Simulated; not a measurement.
# Ge7F2 (fluorine-terminated (110) film, 7 layers): band gap by G0W0 on PBEsol, part 2 of 3

Aim: the quasiparticle gap of Ge7F2 (fluorine-terminated (110) film, 7 layers), starting from PBEsol.

PBEsol, then G0W0 on it, plane waves, PAW. Known limits of the many-body steps: finite bands, screening cutoff and k mesh; no spin-orbit coupling in G0W0.

So far: The structure; Relaxing the structure.

## 3. Bands along the symmetry lines

Level of this step: DFT, PBEsol, plane waves, PAW; PAW set soft_1.

Levels along a band path and on the mesh show where this functional puts the band edges.

The cell differs from the one that the last finished run ended in (c 56.700 → 52.800 Å).

Contents of input.yaml:

```yaml
crystal:
  lattice:
    - [4.000810168, 0.0, 0.0]
    - [0.0, 5.658, 0.0]
    - [0.0, 0.0, 52.8]
  atoms:
    - { symbol: Ge, position: [0.0, 0.0033928893, 0.3862308782] }
    - { symbol: Ge, position: [0.0, 0.7502319534, 0.4241162141] }
    - { symbol: Ge, position: [0.5, 0.4997680466, 0.4241162141] }
    - { symbol: Ge, position: [0.5, 0.2466071107, 0.3862308782] }
    - { symbol: Ge, position: [0.0, 9.71569e-05, 0.4620571897] }
    - { symbol: Ge, position: [0.0, 0.7500229056, 0.5] }
    - { symbol: Ge, position: [0.5, 0.4999770944, 0.5] }
    - { symbol: Ge, position: [0.5, 0.2499028431, 0.4620571897] }
    - { symbol: Ge, position: [0.0, 9.71569e-05, 0.5379428103] }
    - { symbol: Ge, position: [0.0, 0.7502319534, 0.5758837859] }
    - { symbol: Ge, position: [0.5, 0.4997680466, 0.5758837859] }
    - { symbol: Ge, position: [0.5, 0.2499028431, 0.5379428103] }
    - { symbol: Ge, position: [0.0, 0.0033928893, 0.6137691218] }
    - { symbol: Ge, position: [0.5, 0.2466071107, 0.6137691218] }
    - { symbol: F, position: [0.0, 0.8179703255, 0.35985164] }
    - { symbol: F, position: [0.5, 0.4320296745, 0.35985164] }
    - { symbol: F, position: [0.0, 0.8179703255, 0.64014836] }
    - { symbol: F, position: [0.5, 0.4320296745, 0.64014836] }
  periodic: [true, true, false]
kpoints:
  mp_grid: { grid: [6, 4, 1] }
  band_path:
    path: [[0, 0, 0], [0.5, 0, 0], [0.5, 0.5, 0], [0, 0.5, 0], [0, 0, 0]]
    npoints: 10
hamiltonian:
  xc: pbesol
  pseudopotentials: { kind: paw, paw: { folder: soft_1 }, xc_functional: pbe }
scf:
  occupations: { method: fermi_dirac, width: 0.02 }
  n_extra_bands: 10
output:
  eigenvalues: true
  forces: true
  stress: true
  write_density: true
  write_potential: true
  elf: true
  volumetric_format: npy
```

Launch:

```
> dft run input.yaml --threads 3 --pin off --max-ram 92160MiB --backend cuda --events-out ev --progress --plain --runs-dir out --devices 1 --max-vram 13GiB
```

Numbers of over 12 decimals in the logs are rounded to 6 here.

Log:

```text
[...]
GPUs: using 1 of 1 available (devices: 1).
[...]
GPU FFT provider: cuFFT
GPU libraries: cuBLAS 13.8.2, cuFFT 12.4.0, cuSOLVER 12.3.4
Crystal: 18 atoms, lattice volume = 1195.212 Å³
Basis set: ecut = 420 eV, 23511 PW (Γ), exchange–correlation on 54×80×720 points (8 copies of the dense FFT grid, shifted against one another)
Bands: 122, of which v1, the nominal top of the filled ones, is band 112 counted from 1 (111 counted from 0)
Symmetry: 8 space group operations
[...]
k-points: 12 of 24
[...]
GPU buffer pool allocated for 388800 grid points (all kernels)
[...]
SCF iter   1: F=—  HF=-62753.254535 eV  |F-HF|=—  |Δ(HF+E_count)|=         —  Δρ=3.34e-2  dr2=1.30e1  ethr=3.10e-3  ⟨swp⟩=8.9  Hψ=7539  notcnv=0
[...]
SCF iter  11: F=-62750.168658 eV  HF=-62750.168658 eV  |F-HF|=1.56e-8  |Δ(HF+E_count)|=   5.96e-8  Δρ=1.30e-6  dr2=2.35e-8  ethr=4.46e-11  ⟨swp⟩=23.8  Hψ=15228  notcnv=0
SCF 1 converged in 11 iterations: F = -62750.168658 eV  dr2 = 2.35e-8
[...]
NSCF: frozen V_eff on 41 k-points
WARN: The output density's exchange-correlation potential varies sharply where the density is thin. Do not read a vacuum level from v_tot or v_xc, or from such a field of the output density. On a cell that repeats whose density bears no net charge and no dipole along the vacuum's axis use v_es (v_loc + v_h of the components); under efield.dipole_correction with no amplitude use v_es + v_field, which holds any externa [...]
SCF converged after 11 iterations
Free energy (F): -62750.168658 eV
[...]
Internal energy: -62750.168655 eV  (E = F + TS)
E sigma→0 (E₀):  -62750.168657 eV
Entropy (-TS):   -0.000003 eV (-0.000 meV/atom)
Fermi energy:    -6.544597 eV
[...]
--- Forces (eV/Å), atoms counted from 1 ---
  atom   1  Ge    -0.00000000     0.00299921    -0.00182213
  atom   2  Ge    -0.00000000    -0.00068676    -0.00043200
  atom   3  Ge     0.00000000     0.00068676    -0.00043200
  atom   4  Ge     0.00000000    -0.00299921    -0.00182213
  atom   5  Ge    -0.00000000     0.00031430    -0.00107666
  atom   6  Ge     0.00000000    -0.00036519     0.00000000
  atom   7  Ge    -0.00000000     0.00036519    -0.00000000
  atom   8  Ge     0.00000000    -0.00031430    -0.00107666
  atom   9  Ge    -0.00000000     0.00031430     0.00107666
  atom  10  Ge    -0.00000000    -0.00068676     0.00043200
  atom  11  Ge     0.00000000     0.00068676     0.00043200
  atom  12  Ge     0.00000000    -0.00031430     0.00107666
  atom  13  Ge    -0.00000000     0.00299921     0.00182213
  atom  14  Ge     0.00000000    -0.00299921     0.00182213
  atom  15  F     -0.00000000     0.00066853     0.00342378
  atom  16  F      0.00000000    -0.00066853     0.00342378
  atom  17  F     -0.00000000     0.00066853    -0.00342378
  atom  18  F      0.00000000    -0.00066853    -0.00342378
  max |Σ_I F_I| component: 3.47e-18 eV/Å
--- 2D stress c σ (N/m, compression-positive) ---
        3.005277      -0.000000       0.000000
       -0.000000       0.910377       0.000000
        0.000000       0.000000       0.000000
  P = ½ c Tr σ = 1.9578 N/m
--- Band table (eV; the first three rows and the last of 12) ---
  k-point 0: bands = [... 108 lower, -7.4044, -7.3007, -6.8952, -6.7332, -6.3401, -5.9194, -5.5839, -5.2692, ... 6 higher]
  k-point 1: bands = [... 108 lower, -7.6104, -7.5728, -7.3488, -7.3327, -6.0545, -5.9374, -5.7803, -5.4646, ... 6 higher]
  k-point 2: bands = [... 108 lower, -8.1791, -7.9667, -7.6453, -7.6202, -6.3440, -6.2187, -5.6286, -5.6140, ... 6 higher]
  k-point 11: bands = [... 108 lower, -8.2802, -8.2802, -8.2638, -8.2638, -6.0117, -6.0117, -4.7744, -4.7744, ... 6 higher]
```

The job ended after 18 s (1 × NVIDIA H100 80GB HBM3 (shared by 6 runs) with 3 threads of AMD EPYC 7R13 (Zen 3), shared host; peak memory 1.8 GiB; 33 s of CPU time).

Numbers from this step:

```yaml
filled_bands: 112
gap: 0.3892 eV
valence_top_at: Γ
conduction_bottom_at: Y
least_direct_gap: 0.3931 eV
cell_height: 52.80 Å
thickness_between_outer_atoms: 14.80 Å
ionisation_potential_top_face: 6.733 eV
electron_affinity_top_face: 6.344 eV
```

Over mesh and path the gap is 0.389 eV, from k = Γ to k = (0.000, 0.500, 0.000). The least direct gap found is 0.393 eV, at k = Γ. The program's warnings for this run: xc potential rough in thin density.

The electronic bands at the labelled points (eV, zero at the top of the highest nominally filled band):

| point | band 109 | band 110 | band 111 | band 112 | band 113 | band 114 | band 115 | band 116 |
| --- | --- | --- | --- | --- | --- | --- | --- | --- |
| Γ | -0.67 | -0.57 | -0.16 | 0.00 | 0.39 | 0.81 | 1.15 | 1.46 |
| halfway | -1.83 | -1.72 | -1.69 | -1.04 | 1.04 | 1.27 | 1.44 | 2.02 |
| X | -2.19 | -2.19 | -1.70 | -1.70 | 1.01 | 1.01 | 1.13 | 1.13 |
| halfway | -2.06 | -2.06 | -1.62 | -1.62 | 1.48 | 1.48 | 1.59 | 1.59 |
| S | -1.55 | -1.55 | -1.53 | -1.53 | 0.72 | 0.72 | 1.96 | 1.96 |
| halfway | -1.57 | -1.37 | -1.32 | -1.31 | 1.57 | 1.87 | 2.06 | 2.13 |
| Y | -1.45 | -1.23 | -0.91 | -0.89 | 0.39 | 0.51 | 1.10 | 1.12 |
| halfway | -0.88 | -0.84 | -0.62 | -0.60 | 0.68 | 0.80 | 0.95 | 1.27 |
| Γ | -0.67 | -0.57 | -0.16 | 0.00 | 0.39 | 0.81 | 1.15 | 1.46 |

Electrostatic potential energy in the cb plane at fractional x = 0.000, with atoms of Ge and F within 0.2 Å of it. With pseudopotentials it is smooth inside the atoms' cores, unlike the true potential.

Ten even steps from '0' (-31 eV) to '9' (0 eV), each cell a mean:
```
05666661011056666620100457999999999999999999
35311354100353113541002001799999999999999999
64001036655640110366563000599999999999999999
73011026777730110267887101899999999999999999
74001037888750010378899868999999999999999999
86411368888874113688999999999999999999999999
88766788888887667888999999999999999999999999
88888888888888888888999999999999999999999999
88888888888888888888899999999999999999999999
88888888888888888888889999999999999999999999
88888888888888888888888899999999999999999999
78888888777788888877677899999999999999999999
57888876323578888763225789999999999999999999
26888873000168888620001689999999999999999999
05788761111057887611210589999999999999999999
```
Columns run along c (16.0 Å, from fractional 0.48 to 0.78 of the cell; values clipped at the 3rd and 97th percentile), rows up along b (5.7 Å). Atoms in or near the plane, at fractional coordinates: Ge at (0.50, 0.75), Ge at (0.54, 0.00), Ge at (0.58, 0.75), Ge at (0.61, 0.00), F at (0.64, 0.82).

ELF in the cb plane at fractional x = 0.000, with atoms of Ge and F within 0.2 Å of it. It is the smooth field of the valence electrons, not physical close to the nuclei.

Ten even steps from '0' (0.00) to '9' (0.81), each cell a mean:
```
00000000000000001368874122687668852225876678
00000000000000001589887335896557975457965579
00000000000000001599788436974224786568742247
00000000000000001379998324763433675457634336
00000000000000000147985102554224542234542245
00000000000000000013441001345445431013454454
00000000000000000000000000135554310001355543
00000000000000000000000000012332100000123321
00000000000000000000000000000110000000001100
00000000000000000000000010000000000100000000
00000000000000000000002332100000012321000000
00000000000000000000025654310000135553100001
00000000000000000000135555420001355555310013
00000000000000000000134324542113553235531135
00000000000000000123333252565446642524654466
```
Columns run along c (16.0 Å, from fractional 0.22 to 0.52 of the cell), rows up along b (5.7 Å). Atoms in or near the plane, at fractional coordinates: Ge at (0.39, 0.00), Ge at (0.42, 0.75), Ge at (0.46, 0.00), Ge at (0.50, 0.75), F at (0.36, 0.82).

(Continued in part 3 of 3.)

[Paths, hosts, dates, memory and timing lines, banners, echoed tables and standing remarks are left out of the program output.]

[Logs are printed without paths, hosts, clocks, repeated set-up lines and the standing remarks that a program may print on its own settings, such as how far it seeks lower states.]

[Runs of the session that timed out or met a known fault of the program may be left out.]

[Cells called generated may have been cut or substituted from an entry of the Crystallography Open Database or the Materials Project.]

[Hosts, paths, dates, database ids (printed as entryN), source tags and the programs' standing remarks are cut or masked in the printed files.]
